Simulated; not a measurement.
# Electron scattering at the Σ3 (111) boundary in bcc Mo with Mn (substitutional), part 2 of 2

How much does the Σ3 (111) boundary in bcc Mo with Mn (substitutional) reflect electrons?

unnamed code; plane-wave DFT, PBE, PAW files; relaxation of a bicrystal slab with its lowest layers held; PAW set soft_1 (the session's first sound run).

So far. Step 2 (Relaxing the bicrystal): The largest force component on a free atom ends at 0.015 eV/Å, under the tolerance of 0.03, after 12 steps.

## 3. Transmission across the boundary

Bulk layers of each grain are laid under and over the relaxed boundary, and a lead is named in the middle of each, away from the free faces. The mesh across the current, 16×16, is finer than the density's, because channels open and close sharply across the zone. Energies from -0.1 to 0.1 eV in steps of 0.05 eV are too few for the program's thermal sum, so it prints no conductance; for a metal the transmission near the Fermi level serves, at a fraction of the cost.

This step: plane-wave DFT, PBE, PAW files; ballistic transport by layer matching (Landauer), zero bias; boundary relaxed in a short slab, bulk layers laid on; PAW set soft_1.

System of this step: Σ3 (111) boundary in bcc Mo with Mn (substitutional). The cell holds 47 atoms: 46 Mo and 1 Mn. Cell: a = 4.451 Å, b = 4.451 Å, c = 49.841 Å, α = 90.0°, β = 90.0°, γ = 120.0°. It derives from Mo. Regions: lower grain, 19 atoms (19 Mo); boundary, 13 atoms (12 Mo and 1 Mn); upper grain, 15 atoms (15 Mo). Vacuum lies along c.

input.yaml reads:

```yaml
crystal:
  lattice:
    - [4.4505300808, 0.0, 0.0]
    - [-2.2252650404, 3.8542721103, 0.0]
    - [0.0, 0.0, 49.840562802]
  atoms:
    - { symbol: Mo, position: [-8.3333333333, -16.6666666667, 0.0802559156] }
    - { symbol: Mo, position: [-8.0, -16.0, 0.0984832508] }
    - { symbol: Mo, position: [-7.6666666667, -15.3333333333, 0.1167105861] }
    - { symbol: Mo, position: [-7.3333333333, -14.6666666667, 0.1349379214] }
    - { symbol: Mo, position: [-7.0, -14.0, 0.1531652567] }
    - { symbol: Mo, position: [-6.6666666667, -13.3333333333, 0.171392592] }
    - { symbol: Mo, position: [-6.3333333333, -12.6666666667, 0.1896199272] }
    - { symbol: Mo, position: [-6.0, -12.0, 0.2078472625] }
    - { symbol: Mo, position: [-5.6666666667, -11.3333333333, 0.2260745978] }
    - { symbol: Mo, position: [-5.3333333333, -10.6666666667, 0.2443019331] }
    - { symbol: Mo, position: [-5.0, -10.0, 0.2625292683] }
    - { symbol: Mo, position: [-4.6666666667, -9.3333333333, 0.2807566036] }
    - { symbol: Mo, position: [-4.3333333333, -8.6666666667, 0.2989839389] }
    - { symbol: Mo, position: [-4.0, -8.0, 0.3172112742] }
    - { symbol: Mo, position: [-3.6666666667, -7.3333333333, 0.3354386094] }
    - { symbol: Mo, position: [-3.3333333333, -6.6666666667, 0.3536659447] }
    - { symbol: Mo, position: [-3.0, -6.0, 0.37189328] }
    - { symbol: Mo, position: [-2.6666666667, -5.3333333333, 0.3901206153] }
    - { symbol: Mo, position: [-2.3333333333, -4.6666666667, 0.4083479506] }
    - { symbol: Mo, position: [0.0, 0.0, 0.4265752858] }
    - { symbol: Mo, position: [0.3333333333, 0.6666666667, 0.4450158158] }
    - { symbol: Mo, position: [0.6666666667, 0.3333333333, 0.4630986537] }
    - { symbol: Mo, position: [0.0, 0.0, 0.4813560778] }
    - { symbol: Mo, position: [0.3333333333, 0.6666666667, 0.5003927681] }
    - { symbol: Mo, position: [0.6666666667, 0.3333333333, 0.5246237317] }
    - { symbol: Mn, position: [0.0, 0.0, 0.527479263] }
    - { symbol: Mo, position: [0.3333333333, 0.6666666667, 0.5547406064] }
    - { symbol: Mo, position: [0.0, 0.0, 0.5734948372] }
    - { symbol: Mo, position: [0.6666666667, 0.3333333333, 0.5914294607] }
    - { symbol: Mo, position: [0.3333333333, 0.6666666667, 0.6090821435] }
    - { symbol: Mo, position: [0.0, 0.0, 0.6279717452] }
    - { symbol: Mo, position: [0.6666666667, 0.3333333333, 0.6463340553] }
    - { symbol: Mo, position: [-2.6666666667, -5.3333333333, 0.6645613906] }
    - { symbol: Mo, position: [-3.0, -6.0, 0.6827887258] }
    - { symbol: Mo, position: [-3.3333333333, -6.6666666667, 0.7010160611] }
    - { symbol: Mo, position: [-3.6666666667, -7.3333333333, 0.7192433964] }
    - { symbol: Mo, position: [-4.0, -8.0, 0.7374707317] }
    - { symbol: Mo, position: [-4.3333333333, -8.6666666667, 0.7556980669] }
    - { symbol: Mo, position: [-4.6666666667, -9.3333333333, 0.7739254022] }
    - { symbol: Mo, position: [-5.0, -10.0, 0.7921527375] }
    - { symbol: Mo, position: [-5.3333333333, -10.6666666667, 0.8103800728] }
    - { symbol: Mo, position: [-5.6666666667, -11.3333333333, 0.828607408] }
    - { symbol: Mo, position: [-6.0, -12.0, 0.8468347433] }
    - { symbol: Mo, position: [-6.3333333333, -12.6666666667, 0.8650620786] }
    - { symbol: Mo, position: [-6.6666666667, -13.3333333333, 0.8832894139] }
    - { symbol: Mo, position: [-7.0, -14.0, 0.9015167492] }
    - { symbol: Mo, position: [-7.3333333333, -14.6666666667, 0.9197440844] }
kpoints:
  mp_grid: { grid: [7, 7, 1] }
hamiltonian:
  xc: pbe
  pseudopotentials: { kind: paw, paw: { folder: soft_1 } }
scf:
  occupations: { method: fermi_dirac, width: 0.1 }
output:
  transmission:
    leads: [[10, 11], [38, 39]]
    kmesh: [16, 16]
    e_range: [-0.1, 0.1]
    de: 0.05
  write_potential: true
  write_density: true
  volumetric_format: npy
  elf: true
```

The run is started by

```bash
> dft run input.yaml --threads 4 --pin off --max-ram 15360MiB --backend cpu --events-out ev --progress --plain --runs-dir out
```

Numbers of over 12 decimals in the logs are rounded to 6 here.

Log:

```text
[...]
Crystal: 47 atoms, lattice volume = 854.943 Å³
Basis set: ecut = 420 eV, 16829 PW (Γ)
Bands: 396, of which v1, the nominal top of the filled ones, is band 330 counted from 1 (329 counted from 0)
Symmetry: 6 space group operations
[...]
k-points: 8 of 49 (time reversal used)
[...]
SCF iter   1: F=—  HF=-231909.263741 eV  |F-HF|=—  |Δ(HF+E_count)|=         —  Δρ=1.30e-1  dr2=1.12e3  ethr=3.10e-3  ⟨swp⟩=6.1  Hψ=11210  notcnv=0
[...]
SCF iter  14: F=-231869.457395 eV  HF=-231869.457395 eV  |F-HF|=1.30e-8  |Δ(HF+E_count)|=   2.67e-8  Δρ=1.22e-6  dr2=3.27e-8  ethr=1.52e-11  ⟨swp⟩=13.5  Hψ=9160  notcnv=0
SCF 1 converged in 14 iterations: F = -231869.457395 eV  dr2 = 3.27e-8
[...]
transmission: 192 of 1920 steps passed
transmission: 384 of 1920 steps passed
[...]
transmission: 1920 of 1920 steps passed
WARN: The output density's exchange-correlation potential varies sharply where the density is thin. Do not read a vacuum level from v_tot or v_xc, or from such a field of the output density. On a cell that repeats whose density bears no net charge and no dipole along the vacuum's axis use v_es (v_loc + v_h of the components); under efield.dipole_correction with no amplitude use v_es + v_field, which holds any externa [...]
SCF converged after 14 iterations
Free energy (F): -231869.457395 eV
[...]
Internal energy: -231868.345726 eV  (E = F + TS)
E sigma→0 (E₀):  -231868.901560 eV
Entropy (-TS):   -1.111669 eV (-23.653 meV/atom)
Fermi energy:    17.400883 eV
[...]
--- Band table (eV; the first three rows and the last of 8) ---
  k-point 0: bands = [... 326 lower, 16.9746, 17.2276, 17.2476, 17.4577, 17.4577, 17.6153, 17.8447, 18.0196, ... 62 higher]
  k-point 1: bands = [... 326 lower, 17.0418, 17.2801, 17.2978, 17.3174, 17.4379, 17.6695, 17.8644, 18.0346, ... 62 higher]
  k-point 2: bands = [... 326 lower, 17.2679, 17.2998, 17.3662, 17.3971, 17.4021, 17.4815, 17.5650, 17.5957, ... 62 higher]
  k-point 7: bands = [... 326 lower, 16.9924, 17.0576, 17.1343, 17.2153, 17.2168, 17.6215, 17.6239, 17.7122, ... 62 higher]
--- Transmission ---
  basis      : 151 plane waves across, 64 finite elements along
  points     : 30, standing for a mesh of 16 x 16
  energies   : 5 from -0.100000 to 0.100000 eV about the Fermi level, 0.050000 eV apart; the leads are filled to 0.000000 eV, and channels, transmission and decay are at 0.000000 eV
  crystal 0  : Mo3, at the sites [10, 11], period 2.7254 Å, over 18.17 Å; its Hamiltonian steps by up to 35.9 meV: too much for a lead, lay more layers or, if its atoms are ordered, name the step of that order
    offset         : up to 0.0000 Å between an atom of the period and one for which it stands
    channels       : 2.679688e0 a spin
    conductance    : none, the energies end too early or step too widely for 300 K: set another output.transmission.e_range or a lower de, or, where they end at an eighth of basis.ecutwfc, a higher one
    slowest decay  : 0.0685 /Å at (0.3125, 0.2500)
[...]
channels       : 2.679688e0 a spin
[...]
slowest decay  : 0.0657 /Å at (0.3125, 0.2500)
  junction   : crystal 0 to crystal 1, 12.87 to 36.05 Å
    transmission   : 1.018023e0 a spin
[...]
```

Wall time 4.7 min (4 threads of Intel Xeon Platinum 8259CL at 2.50GHz (Skylake/Cascade Lake), shared host); peak memory 7 GiB; 17 min of CPU time.

This step gave:

```
free energy                                    : -231869.4574 eV
energy at zero smearing                        : -231868.9016 eV
Fermi energy                                   : 17.40 eV
cell area                                      : 17.15 Å²
transmission per spin nearest the Fermi level  : 1.018
open channels per spin nearest the Fermi level : 2.680
open channels per spin, upper lead             : 2.680
step of the lead's potential                   : 35.9 meV
step of the upper lead's potential             : 29.9 meV
```

Per spin. The transmission, zone mean by energy, zero at the Fermi level:

```
energy (eV)  transmission, zone mean
    -0.1000                     1.11
    -0.0500                     1.03
     0.0000                     1.02
     0.0500                    0.955
     0.1000                     1.01
```

Per spin. The open channels, zone mean by energy, zero at the Fermi level:

```
energy (eV)  lead  upper lead
    -0.1000  2.73        2.73
    -0.0500  2.68        2.68
     0.0000  2.68        2.68
     0.0500  2.61        2.66
     0.1000  2.77        2.77
```

Transmission over k1 and k2. At 0.0000 eV from the Fermi level.

Ten even steps from '_' (0.00) to '@' (2.14):
```
##**@@++::::++@@**##@@==____==@@
%%@@@@%%______%%@@@@%%==--__--==
==++%%@@--....--@@%%++==________
__::__--==------==--__::____--__
==::__..--========--..__::======
%%++__..--==========--..__++%%@@
##@@%%----====++++====----%%@@##
##**@@@@======++**++======@@@@**
####@@%%----====++++====----%%@@
%%@@%%++__..--==========--..__++
========::__..--========--..__::
____--____::__--==------==--__::
==________==++%%@@--....--@@%%++
%%==--__--==%%@@@@%%______%%@@@@
##@@==____==@@##**@@++::::++@@**
####%%==__==%%######%%==__==%%##
```
Columns: k1 (b1) from -0.5 to 0.438; rows upwards: k2 (b2) from -0.5 to 0.438.

Open channels over k1 and k2. At 0.0000 eV from the Fermi level.

Ten even steps from '_' (0.00) to '@' (6.00):
```
****%%++....++%%******++____++**
**%%@@%%++..++%%@@%%**++..__..++
--++%%%%++----++%%%%++--________
__..++++++------++++++..____..__
--....----------------....--++++
**++++------------------++++****
**%%%%++----------------++%%%%**
****@@%%++--------------++%%@@**
****%%%%++----------------++%%%%
******++++------------------++++
--++++--....----------------....
____..____..++++++------++++++..
--________--++%%%%++----++%%%%++
**++..__..++**%%@@%%++..++%%@@%%
****++____++******%%++....++%%**
******--__--**********--__--****
```
Columns: k1 (b1) from -0.5 to 0.438; rows upwards: k2 (b2) from -0.5 to 0.438.

ELF in the ca plane at fractional y = 0.000, with atoms of Mo and Mn within 0.2 Å of it. It is the smooth field of the valence electrons, not physical close to the nuclei.

Ten even steps from '0' (0.20) to '9' (0.77), each cell a mean:
```
87851138778211686851148721277783115878611277
67511204773021167511003101137740211576112037
11013410110243111013300013201101431011034201
22233332222343322223332333222233333222333332
33322222332222233211222221113322222333222223
22111111221111122101111110002211111122111112
23211112321121123111111111002321111232111122
33333333333333333222332332223333333333333333
11124421111343211113421133211113442111234311
34202301441131034202100002114410320243023114
88731127886111488731026411168862113888411168
74861148568212774861269841385584116847711386
```
Columns run along c (16.0 Å, from fractional 0.37 to 0.69 of the cell), rows up along a (4.5 Å). Atoms in or near the plane, at fractional coordinates: Mo at (0.37, 0.00), Mo at (0.43, 0.00), Mo at (0.48, 0.00), Mn at (0.53, 0.00), Mo at (0.57, 0.00), Mo at (0.63, 0.00), Mo at (0.68, 0.00).

Electrostatic potential energy in the ca plane at fractional y = 0.000, with atoms of Mo and Mn within 0.2 Å of it. With pseudopotentials it is smooth inside the atoms' cores, unlike the true potential.

Ten even steps from '0' (-59 eV) to '9' (18 eV), each cell a mean:
```
10158962003798410158720158730027985101489730
43589985346999743579964579864368997534799864
88899998889999988899998999998889999888999998
99999999999999999999999999999999999999999999
99999999999999999999999999999999999999999999
99999999999999999999999999999999999999999999
99999999999999999999999999999999999999999999
99999999999999999999999999999999999999999999
99999999999999999999999999999999999999999999
66789997668999866789987799986679998766899986
21369974124898621368841268841147996312699841
00158961002798400058610048720026984100489720
```
Columns run along c (16.0 Å, from fractional 0.37 to 0.69 of the cell; values clipped at the 3rd and 97th percentile), rows up along a (4.5 Å). Atoms in or near the plane, at fractional coordinates: Mo at (0.37, 0.00), Mo at (0.43, 0.00), Mo at (0.48, 0.00), Mn at (0.53, 0.00), Mo at (0.57, 0.00), Mo at (0.63, 0.00), Mo at (0.68, 0.00).

Valence density in the ca plane at fractional y = 0.000, with atoms of Mo and Mn within 0.2 Å of it. It is the smooth field of the valence electrons, not physical close to the nuclei.

Ten steps, logarithmic in the rise over the least value, from '0' (0 e/Å³) to '9' (25 e/Å³), each cell a mean:
```
67641136765201467642369852256753114676411256
45420014553100245421135421135531002454200135
12100001221000012100001100012210000121000012
00000000000000000000000000000000000000000000
00000000000000000000000000000000000000000000
00000000000000000000000000000000000000000000
00000000000000000000000000000000000000000000
00000000000000000000000000000000000000000000
01000000110000001000000000001100000010000001
34310012332000134310023210023321001343100023
66531025664101366531257631246652013566310246
77641136775212567642379952367763114676521357
```
Columns run along c (16.0 Å, from fractional 0.37 to 0.69 of the cell), rows up along a (4.5 Å). Atoms in or near the plane, at fractional coordinates: Mo at (0.37, 0.00), Mo at (0.43, 0.00), Mo at (0.48, 0.00), Mn at (0.53, 0.00), Mo at (0.57, 0.00), Mo at (0.63, 0.00), Mo at (0.68, 0.00).

Over the solved energies the transmission per spin lies between 0.955 and 1.11, out of 2.69 channels of the lead on average (up to 2.77). The log calls the step of a lead's potential too much.

## 4. Specific resistance

This step: plane-wave DFT, PBE, PAW files; ballistic transport by layer matching (Landauer), zero bias; specific resistance of the boundary; PAW set soft_1.

Numbers from this step:

```yaml
area_resistance: 1.341 fΩ m²
t_over_the_leads_mean_channel_count: 0.3796
```

Averaged over the energies near the Fermi level, 38.0 % of the channels pass, which makes 1.34 fΩ m².

By hand, with T and the leads' channels N averaged over the energies near the Fermi level: RA = A (h/2e²)(1/T − ½[1/N₁ + 1/N₂]) = 17.15×10⁻²⁰ m² × 12 906 Ω × (1/1.024 − ½[1/2.694 + 1/2.703]) = 1.34 fΩ m².

## 5. Outcome

* specific resistance of the boundary: 1.34 fΩ m²
* share of channels that pass: 0.380

In words: The boundary has a specific resistance of 1.3 fΩ m². The boundary reflects 62 % of the channels; 1.3 fΩ m² is 13×10⁻¹² Ω·cm². That equals the resistance of 24 nm of bulk Mo at 300 K (measured 5.52 µΩ cm, CRC Handbook of Chemistry and Physics, 84th ed., 2003, Electrical Resistivity of Pure Metals). One Mn in 17.2 Å² of boundary is a high coverage. Each plane of this narrow cell holds one atom, so the solute fills a whole plane. One starting structure was relaxed; another shift or atom count at the boundary may lie lower. The runs have no spin polarisation, although Mn can order magnetically, which would change the channels. A lead's potential steps by up to 36 meV from period to period, which the log calls too much, so longer leads could move the result.

[Logs are printed without paths, hosts, clocks, repeated set-up lines and the standing remarks that a program may print on its own settings, such as how far it seeks lower states.]

[Hosts, paths, dates, database ids (printed as entryN), source tags and the programs' standing remarks are cut or masked in the printed files.]
